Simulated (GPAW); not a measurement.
Records of electronic-structure calculations.

### 1T-TiS2 monolayer in an electric field

The cell holds 3 atoms: 2 S and 1 Ti. Its edges and angles: a = 3.408 Å, b = 3.408 Å, c = 20.854 Å, α = 90.0°, β = 90.0°, γ = 120.0°. Vacuum lies along c.

```
method                                         : GPAW, PAW setups; slab in vacuum (and 2 further levels or steps)
program                                        : GPAW 26.7.0
settings of one run                            : mode pw, cutoff 400 eV, PBE, k mesh (9, 9), fermi-dirac smearing, smearing width 0.05 eV, nbands 160, dipole on, probe 6.8 Å, vac 9 Å
cost                                           : 9 runs, 11 min in all on 1 thread of Arm Neoverse V1, shared host (the runs of this entry)
notes                                          : A level lies at the Fermi level, so the layer came out without a gap at this level of theory, however far the next level lies. The runs had no spin polarisation, so a magnetic state, which thin layers of d-metal atoms can have, wasn’t tested. The layer’s cell and atoms come from the relaxation; spin-orbit coupling and temperature are left out.
work function, upper and lower face            : 5.780 and 5.788 eV
dipole along the normal                        : 4.5e-4 e Å
induced dipole per field                       : 0.268 e Å per V/Å
out-of-plane polarisability per area, α/(ε0 A) : 4.82 Å
```

The field induces 0.268 e Å per V/Å, a polarisable thickness α/(ε0 A) of 4.82 Å beside 2.85 Å between the outermost nuclei. A perfect conductor would give the distance between its two image planes; a dielectric of thickness t gives t(1 - 1/ε). The induced dipole is linear in the field over this range.

[Logs are printed without paths, hosts, clocks, repeated set-up lines and the standing remarks that a program may print on its own settings, such as how far it seeks lower states.]

[Hosts, paths, dates, database ids (printed as entryN), source tags and the programs' standing remarks are cut or masked in the printed files.]
